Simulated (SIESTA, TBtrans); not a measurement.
# Green-function transport: 9 atomic layers of ZnSe(001), Se-terminated, between Au(100) leads (relaxed at zero bias, lead layers held), part 2 of 3

Aim: how much does the transmission of 9 atomic layers of ZnSe(001), Se-terminated, between Au(100) leads (relaxed at zero bias, lead layers held) hang on the level of theory, and what does each level cost? The current runs along the third cell vector; the first and last atoms are layers of the leads.

SIESTA 5.4.2 and TBtrans 5.4.2; PBE, numerical atomic orbitals (DZP), PseudoDojo norm-conserving files converted to PSML; other levels are named step by step (the session's first sound run).

So far. Step 2 (Relaxation with the leads held): The path lists 8 of the run's 9 geometries; the energy of the last one is missing from the table. From the first geometry to the last the energy changes by -0.814 eV. Step 3 (The electrode): SIESTA lists orbital radii in bohr. The longest on the lead's atoms, 6.13 bohr, is 3.24 Å, so two such orbitals overlap up to 6.49 Å; the nearest atoms of layers two apart are 10.63 Å apart.

### Step 4. The junction at zero bias, case PBE, DZP, periodic

This step: PBE, numerical atomic orbitals (DZP), PseudoDojo norm-conserving files converted to PSML; periodic run of the junction (SIESTA 5.4.2).

System of this step: 9 atomic layers of ZnSe(001), Se-terminated, between Au(100) leads as built, then relaxed. The cell holds 35 atoms: 26 Au, 5 Se and 4 Zn. Its edges and angles: a = 4.170 Å, b = 4.170 Å, c = 39.456 Å, α = 90.0°, β = 90.0°, γ = 90.0°. Regions: left electrode layer, 8 atoms (8 Au); scattering region, 19 atoms (10 Au, 5 Se and 4 Zn); right electrode layer, 8 atoms (8 Au). The structure's axis is c.

The junction runs as a periodic cell, and its Hamiltonian is saved for the transmission.

Contents of DEV.fdf:

```
SystemLabel DEV
NumberOfAtoms 35
NumberOfSpecies 3
%block ChemicalSpeciesLabel
  1 79 Au
  2 34 Se
  3 30 Zn
%endblock ChemicalSpeciesLabel
LatticeConstant 1.0 Ang
%block LatticeVectors
  4.170000 0.000000 0.000000
  0.000000 4.170000 0.000000
  0.000000 0.000000 39.455663
%endblock LatticeVectors
AtomicCoordinatesFormat Ang
%block AtomicCoordinatesAndAtomicSpecies
  0.000000 0.000000 1.042500 1
  2.085000 2.085000 1.042500 1
  2.085000 0.000000 3.127500 1
  0.000000 2.085000 3.127500 1
  0.000000 0.000000 5.212500 1
  2.085000 2.085000 5.212500 1
  2.085000 0.000000 7.297500 1
  0.000000 2.085000 7.297500 1
  -0.000000 0.000000 9.309689 1
  2.085000 2.085000 9.303361 1
  2.085000 -0.000000 11.238657 1
  -0.000000 2.085000 11.406051 1
  -0.000000 0.000000 13.263506 2
  2.085000 -0.000000 14.622560 3
  2.085000 2.085000 15.958141 2
  0.000000 2.085000 17.313537 3
  0.000000 -0.000000 18.685514 2
  2.085000 0.000000 20.056094 3
  2.085000 2.085000 21.412783 2
  -0.000000 2.085000 22.748192 3
  0.000000 -0.000000 24.108932 2
  2.085000 0.000000 25.969266 1
  -0.000000 2.085000 26.137852 1
  -0.000000 0.000000 28.079628 1
  2.085000 2.085000 28.087212 1
  2.085000 -0.000000 30.123949 1
  -0.000000 2.085000 30.125763 1
  0.000000 0.000000 32.158163 1
  2.085000 2.085000 32.158163 1
  2.085000 0.000000 34.243163 1
  0.000000 2.085000 34.243163 1
  0.000000 0.000000 36.328163 1
  2.085000 2.085000 36.328163 1
  2.085000 0.000000 38.413163 1
  0.000000 2.085000 38.413163 1
%endblock AtomicCoordinatesAndAtomicSpecies
XC.Functional GGA
XC.Authors PBE
PAO.BasisSize DZP
PAO.EnergyShift 0.01 Ry
PAO.SplitNorm 0.15
Mesh.Cutoff 300 Ry
ElectronicTemperature 300 K
Spin non-polarized
MaxSCFIterations 200
SCF.MustConverge true
SCF.DM.Tolerance 0.0001
SCF.H.Tolerance 0.001 eV
SCF.Mixer.Method Pulay
SCF.Mixer.Weight 0.05
SCF.Mixer.History 10
WriteMullikenPop 1
%block kgrid.MonkhorstPack
  6 0 0 0.0
  0 6 0 0.0
  0 0 2 0.0
%endblock kgrid.MonkhorstPack
%block TS.Elecs
  Left
  Right
%endblock TS.Elecs
%block TS.Elec.Left
  HS ELEC.TSHS
  DM-init bulk
  chemical-potential Left
  semi-inf-direction -A3
  electrode-position 1
  bulk true
  Eta 0.0001 eV
  Out-of-core true
  tbt.Out-of-core false
%endblock TS.Elec.Left
%block TS.Elec.Right
  HS ELEC.TSHS
  DM-init bulk
  chemical-potential Right
  semi-inf-direction +A3
  electrode-position end -1
  bulk true
  Eta 0.0001 eV
  Out-of-core true
  tbt.Out-of-core false
%endblock TS.Elec.Right
%block TS.ChemPots
  Left
  Right
%endblock TS.ChemPots
%block TS.ChemPot.Left
  mu V/2
  contour.eq
    begin
      C-Left
      T-Left
    end
%endblock TS.ChemPot.Left
%block TS.Contour.C-Left
  part circle
  from -150.0 eV + V/2 to -10 kT + V/2
  points 40
  method g-legendre
%endblock TS.Contour.C-Left
%block TS.Contour.T-Left
  part tail
  from prev to inf
  points 10
  method g-fermi
%endblock TS.Contour.T-Left
%block TS.ChemPot.Right
  mu -V/2
  contour.eq
    begin
      C-Right
      T-Right
    end
%endblock TS.ChemPot.Right
%block TS.Contour.C-Right
  part circle
  from -150.0 eV - V/2 to -10 kT - V/2
  points 40
  method g-legendre
%endblock TS.Contour.C-Right
%block TS.Contour.T-Right
  part tail
  from prev to inf
  points 10
  method g-fermi
%endblock TS.Contour.T-Right
TS.Elecs.Neglect.Principal true
TS.Contours.Eq.Pole 2.5 eV
%block TS.Contours.nEq
  neq
%endblock TS.Contours.nEq
%block TS.Contour.nEq.neq
  part line
  from -|V|/2 - 5 kT to |V|/2 + 5 kT
  delta 0.02 eV
  method mid-rule
%endblock TS.Contour.nEq.neq
Diag.ParallelOverK true
SaveElectrostaticPotential true
DM.UseSaveDM true
SolutionMethod diagon
TS.HS.Save true
```

Launch:

```
> OMP_NUM_THREADS=1 mpirun -n 4 siesta DEV.fdf > periodic.scf0.out
```

The log of the run:

```text
[set-up: chosen lines alone; mixer, timer, moment and ruler lines and repeats of a warning are left out throughout]
                           *  WELCOME TO SIESTA  *
reinit: Reading from file DEV.fdf
reinit: System Label: DEV
Semicore shell(s) with  8 electrons included in the valence for Au
Semicore shell(s) with 10 electrons included in the valence for Se
Semicore shell(s) with  8 electrons included in the valence for Zn
# WARNING: This information might be incomplete!
siesta: System type = bulk
initatomlists: Number of atoms, orbitals, and projectors:     35   660   812
redata: Spin configuration                          = none
redata: Mesh Cutoff                                 =   300.0000 Ry
redata: Max. number of SCF Iter                     =      200
Total number of electrons:   654.000000
siesta: k-grid: Number of k-points = 46
Attempting to read DM from file... Failed...
InitMesh: MESH = 48 x 48 x 432 = 995328
InitMesh: Mesh cutoff (required, used) =   300.000   331.322 Ry
[...]
iscf     Eharris(eV)        E_KS(eV)     FreeEng(eV)     dDmax    Ef(eV) dHmax(eV)
   scf:    1  -143394.575455  -143816.213686  -143816.237288  1.952516  0.469640 60.743876
   scf:    2  -132065.509544  -140225.884974  -140225.949499  1.714007  0.511787454.464990
   scf:    3  -143705.224232  -143936.876509  -143936.905263  1.800026  0.075892 26.300772
   scf:    4  -144001.359829  -143978.498794  -143978.521489  0.302929 -0.405098 30.811157
   scf:    5  -143982.816586  -143995.064864  -143995.086550  0.150380 -0.565249 24.666974
   scf:    6  -144045.255338  -144027.750306  -144027.770640  0.206936 -0.976271 17.893955
   scf:    7  -144040.097936  -144039.795992  -144039.813656  0.273729 -1.551052 22.698296
   scf:    8  -144056.330163  -144052.329478  -144052.340673  0.160519 -1.739746  6.090777
   scf:    9  -144053.685612  -144053.145608  -144053.157249  0.054500 -1.770619  5.282147
   scf:   10  -144052.307297  -144052.921735  -144052.934964  0.056346 -1.797602  6.152360
   scf:   11  -144053.742116  -144053.424556  -144053.437586  0.035734 -1.836923  3.863472
   scf:   12  -144053.708719  -144053.772774  -144053.785084  0.022990 -1.825538  0.818708
   scf:   13  -144053.641689  -144053.731324  -144053.743878  0.010038 -1.819927  1.634019
   scf:   14  -144053.787947  -144053.802191  -144053.814502  0.013270 -1.835498  0.575247
   scf:   15  -144053.788559  -144053.797875  -144053.810165  0.005792 -1.853481  0.659193
   scf:   16  -144053.812687  -144053.808239  -144053.820618  0.007368 -1.868732  0.201276
   scf:   17  -144053.809251  -144053.809001  -144053.821413  0.001490 -1.871461  0.105121
   scf:   18  -144053.809288  -144053.809237  -144053.821659  0.000752 -1.874201  0.045905
   scf:   19  -144053.809388  -144053.809446  -144053.821849  0.002050 -1.879275  0.084608
   scf:   20  -144053.809608  -144053.809595  -144053.821982  0.000600 -1.878671  0.014265
   scf:   21  -144053.809611  -144053.809604  -144053.821990  0.000264 -1.879506  0.008208
   scf:   22  -144053.809642  -144053.809624  -144053.822005  0.000273 -1.880077  0.005406
   scf:   23  -144053.809647  -144053.809636  -144053.822013  0.000187 -1.879985  0.003203
   scf:   24  -144053.809645  -144053.809641  -144053.822015  0.000077 -1.880121  0.002683
   scf:   25  -144053.809651  -144053.809646  -144053.822017  0.000097 -1.880317  0.002553
   scf:   26  -144053.809652  -144053.809649  -144053.822018  0.000054 -1.880541  0.002052
   scf:   27  -144053.809654  -144053.809651  -144053.822019  0.000064 -1.880592  0.001576
   scf:   28  -144053.809653  -144053.809652  -144053.822019  0.000041 -1.880634  0.001551
   scf:   29  -144053.809654  -144053.809653  -144053.822020  0.000047 -1.880687  0.000787
SCF Convergence by DM+H criterion
max |DM_out - DM_in|         :     0.0000469709
max |H_out - H_in|      (eV) :     0.0007868665
SCF cycle converged after 29 iterations
[...]
siesta: E_KS(eV) =          -144053.8097
[...]
Max    0.349880    constrained
[...]
siesta: Final energy (eV):
siesta:  Band Struct. =  -22568.558615
siesta:       Kinetic =   50854.458284
siesta:       Hartree =   71289.836353
siesta:         Edftu =       0.000000
siesta:       Eso     =       0.000000
siesta:    Ext. field =       0.000000
siesta:         Exch. =  -22796.737331
siesta:         Corr. =   -1369.698448
siesta:     Bulk bias =       0.000000
siesta:   Exch.-corr. =  -24166.435779
siesta:  Ion-electron = -197705.122883
siesta:       Ion-ion =  -44326.545628
siesta:       Ekinion =       0.000000
siesta: D3 dispersion =       0.000000
siesta:         Total = -144053.809653
siesta:         Fermi =      -1.880687
[...]
WARNING: BASIS_ENTHALPY and BASIS_HARRIS_ENTHALPY files are deprecated. They will be removed in future releases.
[...]
Job completed
Job completed
```

Run time: 12 min. Hardware: 4 MPI ranks of Arm Neoverse N1, shared host; peak memory 1.3 GiB.

This step gave:

| Quantity | Value |
| --- | --- |
| free energy | -144053.8220 eV |
| Fermi energy | -1.881 eV |
| orbitals | 660 |
| lead step | -0.02595 eV |

This run is periodic; the leads' self-energies come in only at the next step. Counted from each run's Fermi level, the end layer's on-site energies lie 0.026 eV from those of the bulk electrode, a small step on average.

### Step 5. T(E) at 0 V, case PBE, DZP, periodic

This step: PBE, numerical atomic orbitals (DZP), PseudoDojo norm-conserving files converted to PSML; Hamiltonian of the periodic cell between leads' self-energies (TBtrans 5.4.2).

T(E) comes from the Green function of the saved Hamiltonian with both leads attached, energy by energy.

Contents of TBT.fdf:

```
TS.Voltage 0 eV
TBT.HS DEV.TSHS
%block TBT.k
  12 0 0 0.0
  0 12 0 0.0
  0 0 1 0.0
%endblock TBT.k
%block TBT.Contour.line
  from -1.02 eV to 1.02 eV
  delta 0.04 eV
  method mid-rule
%endblock TBT.Contour.line
TBT.T.Bulk true
TBT.DOS.Gf true
TBT.T.Eig 0
TBT.Elecs.Eta 0.0001 eV
%include DEV.fdf
```

Launch:

```
> OMP_NUM_THREADS=1 mpirun -n 4 tbtrans TBT.fdf > periodic.tbt0.out
```

The log of the run:

```text
[set-up: chosen lines alone; mixer, timer, moment and ruler lines and repeats of a warning are left out throughout]
                           *  WELCOME TO TBtrans  *
reinit: Reading from file TBT.fdf
reinit: System Label: DEV
tbt: Number of transport k-points = 74
tbt: Electronic temperature (reference)             =  300.0000 K
tbt: No applied bias
tbt:           >> Electrodes <<
tbt: >> Left
tbt:   Chemical shift                               =    0.000000 eV
tbt:   Electronic temperature                       =  300.000000 K
tbt:   Electrode self-energy imaginary Eta          =  0.1000E-03 eV
tbt: >> Right
tbt:   Chemical shift                               =    0.000000 eV
tbt:   Electronic temperature                       =  300.000000 K
tbt:   Electrode self-energy imaginary Eta          =  0.1000E-03 eV
ts:              >> TBtrans contour <<
 Left principal cell is perfect!
 Right principal cell is perfect!
Region (19): [A]-device
  [ 9 -- 27 ]
  [ 1 -- 8 ]
  [ 9 -- 14 ]
  [ 28 -- 35 ]
  [ 22 -- 27 ]
Region (5): [TRI] device region
tbt: [memory] sum of electrode and sparse: 9.491 MB
tbt: Estimated file size of DEV.TBT.nc: 9.554 MB
[...]
Currents (ensure entire Fermi function window):
Left -> Right, V [V] / I [A]:  0.00000     V /  0.00000     A
Left -> Right, V [V] / P [W]:  0.00000     V /  0.00000     W
```

The job ended after 10 min (4 MPI ranks; peak memory 0.22 GiB).

Numbers from this step:

```yaml
transmission_at_the_fermi_level: 0.009397
open_channels_of_the_lead: 1.923
conductance: 0.009443 G₀
conductance_per_area: 4.21e12 S/m²
```

One spin. Table of transmission by energy, zero at the Fermi level:

| energy (eV) | transmission |
| --- | --- |
| -1.000 | 0.0430 |
| -0.920 | 0.0237 |
| -0.880 | 0.0185 |
| -0.800 | 0.0230 |
| -0.720 | 0.0391 |
| -0.640 | 0.0220 |
| -0.600 | 0.0255 |
| -0.560 | 0.0350 |
| -0.520 | 0.0207 |
| -0.440 | 0.0218 |
| -0.360 | 0.0189 |
| -0.320 | 0.0152 |
| -0.240 | 0.0112 |
| -0.160 | 0.0101 |
| -0.120 | 0.00984 |
| -0.040 | 0.00950 |
| 0.000 | 0.00940 |
| 0.040 | 0.00933 |
| 0.120 | 0.00931 |
| 0.160 | 0.00935 |
| 0.240 | 0.00952 |
| 0.320 | 0.00983 |
| 0.360 | 0.0100 |
| 0.440 | 0.0106 |
| 0.520 | 0.0113 |
| 0.600 | 0.0123 |
| 0.640 | 0.0130 |
| 0.720 | 0.0152 |
| 0.800 | 0.0175 |
| 0.880 | 0.0203 |
| 0.920 | 0.0220 |
| 1.000 | 0.0270 |

At the mean Fermi level; k in fractions of b1, b2. Transmission by k, the first 40 of 74 rows:

| k1 | k2 | weight | t |
| --- | --- | --- | --- |
| -0.4167 | 0 | 0.01389 | 0.03338 |
| -0.3333 | 0 | 0.01389 | 0.02742 |
| -0.25 | 0 | 0.01389 | 0.01917 |
| -0.1667 | 0 | 0.01389 | 0.02287 |
| -0.08333 | 0 | 0.01389 | 0.06329 |
| 0 | 0 | 0.006944 | 0.239 |
| 0.5 | 0 | 0.006944 | 0.03473 |
| -0.4167 | 0.08333 | 0.01389 | 0.01127 |
| -0.3333 | 0.08333 | 0.01389 | 0.01043 |
| -0.25 | 0.08333 | 0.01389 | 0.008315 |
| -0.1667 | 0.08333 | 0.01389 | 0.002654 |
| -0.08333 | 0.08333 | 0.01389 | 0.01195 |
| 0 | 0.08333 | 0.01389 | 0.06335 |
| 0.08333 | 0.08333 | 0.01389 | 0.01195 |
| 0.1667 | 0.08333 | 0.01389 | 0.002654 |
| 0.25 | 0.08333 | 0.01389 | 0.008315 |
| 0.3333 | 0.08333 | 0.01389 | 0.01043 |
| 0.4167 | 0.08333 | 0.01389 | 0.01127 |
| 0.5 | 0.08333 | 0.01389 | 0.01209 |
| -0.4167 | 0.1667 | 0.01389 | 1.01e-4 |
| -0.3333 | 0.1667 | 0.01389 | 3.11e-4 |
| -0.25 | 0.1667 | 0.01389 | 5.85e-4 |
| -0.1667 | 0.1667 | 0.01389 | 5.51e-4 |
| -0.08333 | 0.1667 | 0.01389 | 0.002699 |
| 0 | 0.1667 | 0.01389 | 0.02239 |
| 0.08333 | 0.1667 | 0.01389 | 0.002699 |
| 0.1667 | 0.1667 | 0.01389 | 5.51e-4 |
| 0.25 | 0.1667 | 0.01389 | 5.85e-4 |
| 0.3333 | 0.1667 | 0.01389 | 3.11e-4 |
| 0.4167 | 0.1667 | 0.01389 | 1.01e-4 |
| 0.5 | 0.1667 | 0.01389 | 7.60e-5 |
| -0.4167 | 0.25 | 0.01389 | 4.35e-4 |
| -0.3333 | 0.25 | 0.01389 | 2.50e-4 |
| -0.25 | 0.25 | 0.01389 | 3.21e-5 |
| -0.1667 | 0.25 | 0.01389 | 5.68e-4 |
| -0.08333 | 0.25 | 0.01389 | 0.008156 |
| 0 | 0.25 | 0.01389 | 0.0193 |
| 0.08333 | 0.25 | 0.01389 | 0.008156 |
| 0.1667 | 0.25 | 0.01389 | 5.68e-4 |
| 0.25 | 0.25 | 0.01389 | 3.21e-5 |

Mulliken DOS an atom, one spin over height of the atomic layer and energy from the Fermi level.

log10 of the mean of each cell in states/eV. Values, 12 rows by 14 columns:
```
-0.9 -0.9 -1.0 -1.4 -1.6 -1.9 -1.9 -1.9 -1.6 -1.4 -1.0 -0.9 -0.9 -0.8
-0.9 -0.9 -1.0 -1.4 -1.6 -2.0 -2.0 -2.0 -1.6 -1.4 -1.0 -0.9 -0.9 -0.9
-0.9 -0.9 -1.0 -1.4 -1.6 -2.1 -2.0 -2.1 -1.6 -1.5 -1.0 -0.9 -0.9 -0.9
-0.9 -0.9 -1.0 -1.5 -1.6 -2.1 -2.0 -2.1 -1.6 -1.5 -1.0 -0.9 -0.9 -0.8
-0.9 -0.9 -0.9 -1.5 -1.5 -2.1 -2.0 -2.1 -1.6 -1.5 -1.0 -0.9 -0.9 -0.8
-0.9 -0.9 -0.9 -1.5 -1.5 -2.2 -2.0 -2.2 -1.5 -1.5 -0.9 -0.9 -0.9 -0.9
 0.5  0.6 -0.2 -1.0 -0.9 -1.4 -1.5 -1.5 -1.1 -1.2 -0.5  0.3  0.2 -0.6
-0.9 -0.9 -0.8 -1.5 -1.4 -2.1 -1.8 -2.1 -1.4 -1.5 -0.7 -0.9 -0.9 -0.8
-0.8 -0.7 -0.3 -1.4 -1.2 -2.0 -1.6 -2.0 -1.2 -1.4 -0.3 -0.7 -0.8 -0.8
-0.9 -0.7 -0.4 -1.4 -1.1 -1.9 -1.4 -1.9 -1.1 -1.4 -0.3 -0.7 -0.9 -0.9
-0.8 -0.6 -0.3 -1.4 -1.0 -1.7 -1.3 -1.7 -1.0 -1.4 -0.3 -0.6 -0.8 -0.8
-0.8 -0.7 -0.5 -1.5 -1.0 -1.8 -1.2 -1.8 -1.0 -1.4 -0.5 -0.6 -0.8 -0.8
```
Columns: height of the atomic layer (Å) from 9.31 to 30.1 (not evenly spaced); rows upwards: energy from the Fermi level (eV) from -1 to 1.

One spin. Table of open channels of the lead by energy, zero at the Fermi level:

| energy (eV) | open channels of the lead |
| --- | --- |
| -1.000 | 1.62 |
| -0.960 | 1.62 |
| -0.880 | 1.56 |
| -0.840 | 1.62 |
| -0.800 | 1.62 |
| -0.720 | 1.67 |
| -0.680 | 1.67 |
| -0.640 | 1.70 |
| -0.560 | 1.70 |
| -0.520 | 1.76 |
| -0.440 | 1.78 |
| -0.400 | 1.78 |
| -0.360 | 1.78 |
| -0.280 | 1.81 |
| -0.240 | 1.81 |
| -0.200 | 1.81 |
| -0.120 | 1.87 |
| -0.080 | 1.92 |
| -0.040 | 1.92 |
| 0.000 | 1.92 |
| 0.040 | 1.92 |
| 0.080 | 1.87 |
| 0.120 | 1.87 |
| 0.200 | 1.92 |
| 0.240 | 1.92 |
| 0.280 | 1.92 |
| 0.360 | 1.98 |
| 0.400 | 1.98 |
| 0.440 | 1.98 |
| 0.520 | 1.92 |
| 0.560 | 1.98 |
| 0.640 | 1.98 |
| 0.680 | 1.98 |
| 0.720 | 2.01 |
| 0.800 | 2.06 |
| 0.840 | 2.06 |
| 0.880 | 2.06 |
| 0.960 | 2.09 |
| 1.000 | 2.15 |

The conductance is 0.00944 G0. By hand: With G0 = 2e²/h = 77.48 µS, G = 0.00944 × 77.48 µS = 0.732 µS, a resistance of 1.37 MΩ a cell. Per area that is a resistance of 0.238 Ω µm². The largest transmission lies at normal incidence, 0.24.

(Part 2 of 3 ends here.)

[Logs are printed without paths, hosts, clocks, repeated set-up lines and the standing remarks that a program may print on its own settings, such as how far it seeks lower states.]

[Hosts, paths, dates, database ids (printed as entryN), source tags and the programs' standing remarks are cut or masked in the printed files.]

[The hand estimate by Mott's formula is printed only where it lies within 25 % of the full integral.]
